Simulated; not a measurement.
Entries from a set of simulations; values are calculated unless marked as measured.

## Localised basis functions on SnO2(001) slab (96 atoms)

The cell holds 96 atoms: 32 Sn and 64 O. Cell: a = 9.474 Å, b = 9.474 Å, c = 23.151 Å, α = 90.0°, β = 90.0°, γ = 90.0°. It derives from SnO2 (rutile). rutile SnO2 (cell 4.737, 4.737, 3.186, 90, 90, 90), (001) slab of 4 repeat layers, 2 x 2 surface cells, 12 A of vacuum; atoms within 3.5 A of the bottom held; not relaxed, displaced by a Gaussian of 0.02 A. Vacuum lies along c.

- method: Kohn-Sham DFT, PBE, PAW (set soft_2), plane waves (and 3 further levels or steps)
- program: unnamed code
- settings of one run: cutoff 420 eV, 1×1×1 k-mesh, Gaussian occupations, smearing width 0.025 eV, threads 4, repeats 1×1×1, PAW set soft 2
- cost: 14 runs, 89 min in all on 4 threads of Arm Neoverse V1, shared host (the runs of this entry)
- notes: One k-point samples the zone, so gaps and level spacings can miss the band edges. The program’s warnings: xc potential rough in thin density. Levels near the Fermi energy are neither full nor empty under the smearing, so no gap is quoted. The geometry was built by rule, was displaced at random and isn’t relaxed at this level: its force components are 0.78 eV/Å r.m.s. Beside vacuum, support functions can miss their usual error bounds without a warning. Only the Γ point is sampled, in a cell whose shortest periodic width is 9 Å, which is coarse for a cell with partly filled levels.
- free energy per atom: -2386.0282 eV/atom
- r.m.s. force component: 0.783 eV/Å
- potential in mid-vacuum, over the Fermi level: 5.703 eV
- wall time of the 11 DFT runs: 89 min

Against plane waves at 750 eV, the forces differ by 0.34 meV/Å (0.043 %) with support functions medium, and by 0.29 meV/Å in the closest run (support functions medium, radius 4.07 Å). At 96 atoms the fastest of the runs at a preset level, support functions low, takes 2.3 times the time of plane waves, in 28 SCF cycles against 25.

[Hosts, paths, dates, database ids (printed as entryN), source tags and the programs' standing remarks are cut or masked in the printed files.]
